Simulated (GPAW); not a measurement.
Records of electronic-structure calculations.

```
The basis that the transmission of a Ti chain with one Pd atom in line needs
1.0
     9.00000    0.00000    0.00000
     0.00000    9.00000    0.00000
     0.00000    0.00000   34.58120
Ti Pd
14 1
Direct
  0.50000 0.50000 0.03326
  0.50000 0.50000 0.09977
  0.50000 0.50000 0.16628
  0.50000 0.50000 0.23279
  0.50000 0.50000 0.29930
  0.50000 0.50000 0.36581
  0.50000 0.50000 0.43232
  0.50000 0.50000 0.56768
  0.50000 0.50000 0.63419
  0.50000 0.50000 0.70070
  0.50000 0.50000 0.76721
  0.50000 0.50000 0.83372
  0.50000 0.50000 0.90023
  0.50000 0.50000 0.96674
  0.50000 0.50000 0.50000
# method: GPAW LCAO, PAW setups; Landauer transmission from Green's functions with principal layers (ASE), zero bias (and 1 further level or step)
# program: GPAW 26.7.0
# settings of one run: DZP basis, PBE, grid spacing 0.2 Å, smearing width 0.1 eV, energies (-3, 3, 0.075) eV, broadening 0.0001 eV, 1×1×3 SCF mesh, 10 k-points along the leads, period 11.5 Å, temperature 500 K, bias (0.1, 0.2, 0.5, 1, 1.5, 2) V
# cost: 6 runs, 27 min in all on 1 thread of Arm Neoverse N1, shared host (the runs of this entry)
# notes: The geometry was built from estimated bond lengths and not relaxed, so the numbers describe this model structure. The run had no spin polarisation, so a magnetic state, which chains and small molecules with open shells often have, wasn’t tested. The currents use the zero-bias T(E) throughout, which holds only while the bias is small against the distance to the nearest feature.
# conductance: 2.32 G₀
# transmission at the Fermi level, mean of the spins: 2.29
```

[Logs are printed without paths, hosts, clocks, repeated set-up lines and the standing remarks that a program may print on its own settings, such as how far it seeks lower states.]

[Hosts, paths, dates, database ids (printed as entryN), source tags and the programs' standing remarks are cut or masked in the printed files.]
